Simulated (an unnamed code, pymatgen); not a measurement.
# Fe3As, a series: vacancies on the Fe site 4

```cif
data_sample
_cell_length_a 3.06590
_cell_length_b 16.54236
_cell_length_c 3.94923
_cell_angle_alpha 90.0000
_cell_angle_beta 90.0000
_cell_angle_gamma 90.0000
_space_group_name_H-M_alt 'Cmcm'
_space_group_IT_number 63
loop_
_space_group_symop_operation_xyz
  'x,y,z'
  '-x,-y,-z'
  '-x,-y,z+1/2'
  'x,y,-z+1/2'
  'x,-y,-z'
  '-x,y,z'
  '-x,y,-z+1/2'
  'x,-y,z+1/2'
  'x+1/2,y+1/2,z'
  '-x+1/2,-y+1/2,-z'
  '-x+1/2,-y+1/2,z+1/2'
  'x+1/2,y+1/2,-z+1/2'
  'x+1/2,-y+1/2,-z'
  '-x+1/2,y+1/2,z'
  '-x+1/2,y+1/2,-z+1/2'
  'x+1/2,-y+1/2,z+1/2'
loop_
_atom_site_label
_atom_site_type_symbol
_atom_site_fract_x
_atom_site_fract_y
_atom_site_fract_z
_atom_site_occupancy
  As1 As 0.500000 0.83335 0.250000 1
  Fe1 Fe 0.500000 0.69027 0.250000 1
  Fe2 Fe 0.000000 0.94286 0.250000 1
  Fe3 Fe 0.000000 0.56173 0.250000 1
```

The structure is made up (other elements in a known structure type) and was relaxed with DFT (PBE) in that symmetry; it need not be stable.

The pattern is calculated, not measured: kinematic powder X-ray diffraction, neutral independent atoms without anomalous dispersion, Lorentz-polarisation factor of an unpolarised beam without monochromator (pymatgen; no thermal factor).

Radiation: Ag Kα (mean) X-rays, λ = 0.560885 Å; lines of intensity 0.1 or more. Sites are counted in the order of the table. The series: vacancies on the Fe site 4. At x = 0.2 the mixed sites hold 0.8 Fe (multiplicity 4), and the other members scale with x.

The cell is held, so positions stay and only intensities move (strongest line of each pattern = 100).

| 2θ (°) | hkl | x = 0 | 0.05 | 0.2 |
| --- | --- | --- | --- | --- |
| 3.89 | 020 | 0.7 | 0.3 | 0.2 |
| 7.78 | 040 | 2.9 | 3.0 | 3.3 |
| 9.03 | 021 | 3.5 | 4.3 | 7.3 |
| 10.68 | 110 | 1.1 | 0.8 | 0.1 |
| 11.27 | 041 | 0.2 | 0.1 | <0.1 |
| 11.68 | 060 | 2.8 | 3.2 | 4.5 |
| 12.02 | 130 | 2.5 | 2.8 | 3.8 |
| 13.44 | 111 | 28.5 | 30.1 | 35.6 |
| 14.25 | 061 | 3.0 | 2.8 | 2.1 |
| 14.33 | 150 | 1.2 | 1.2 | 1.0 |
| 14.53 | 131 | 63.6 | 62.7 | 60.0 |
| 15.59 | 080 | 34.2 | 34.2 | 34.2 |
| 16.33 | 002 | 42.8 | 43.0 | 43.6 |
| 16.50 | 151 | 100.0 | 100.0 | 100.0 |
| 17.23 | 170 | 4.4 | 4.9 | 6.7 |
| 17.61 | 081 | 8.5 | 8.8 | 9.6 |
| 18.11 | 042 | 0.7 | 0.7 | 0.8 |
| 19.09 | 171 | 6.1 | 6.6 | 8.0 |
| 19.52 | 0 10 0 | 3.0 | 2.9 | 2.7 |
| 19.55 | 112 | 0.5 | 0.4 | <0.1 |

Among lines that reach an intensity of 2 and stay in both lists, at x = 0.2 021 rises most in proportion (3.5 to 7.3) and 061 falls most (3.0 to 2.1). Each list is scaled to its own strongest line, so a change of that line moves all others; ratios of lines are what counts.

**Question.** A further sample has I(021) = 5.18 and I(061) = 2.56. What is x?

The ratio I(021)/I(061) runs 1.164 at 0, 1.539 at 0.05, 3.474 at 0.2. The sample's 2.023 interpolates to 0.100 on a logarithmic scale of the ratio; the value used was 0.1.

The same ends with neutrons of λ = 2.0775 Å (isotropic B of 1.09 Å² (As) and 1.05 Å² (Fe)), 2θ from 5° to 75°, the lines of either list (24 at most); a dash means under 0.1:

```
2θ (°)  hkl  x = 0    0.2
 14.43  020    8.3    3.8
 29.09  040    0.2    0.3
 33.89  021    0.3      -
 40.31  110      -    0.8
 42.65  041    2.0    5.2
 44.27  060      -    0.4
 45.62  130    0.2      -
 51.38  111   12.1   16.6
 54.71  061    3.8    2.6
 55.02  150    4.6    4.3
 55.87  131   80.1   77.3
 60.31  080   38.4   38.9
 63.48  002   44.1   45.2
 64.22  151  100.0  100.0
 65.48  022    0.9    0.4
 67.42  170    3.2    5.7
 69.09  081    5.3    6.1
 71.31  042      -    0.1
```

Measured cost of this study's runs, whether or not they are used above (Fe3As), all on 4 threads of Arm Neoverse V2, shared host:

| program | run | level | atoms | k-mesh | cutoff | runs | wall time |
| --- | --- | --- | --- | --- | --- | --- | --- |
| pymatgen | X-ray powder pattern | – | – | – | – | 2 | 1.2 to 1.3 s each |
| pymatgen | neutron powder pattern | – | – | – | – | 2 | 1.2 to 1.3 s each |
| unnamed code | cell relaxation | PBE, spin-polarised | 8 | 8×8×7 | 420 eV | 1 | 6.9 min |

[Logs are printed without paths, hosts, clocks, repeated set-up lines and the standing remarks that a program may print on its own settings, such as how far it seeks lower states.]

[A formula made up here can match a known compound.]
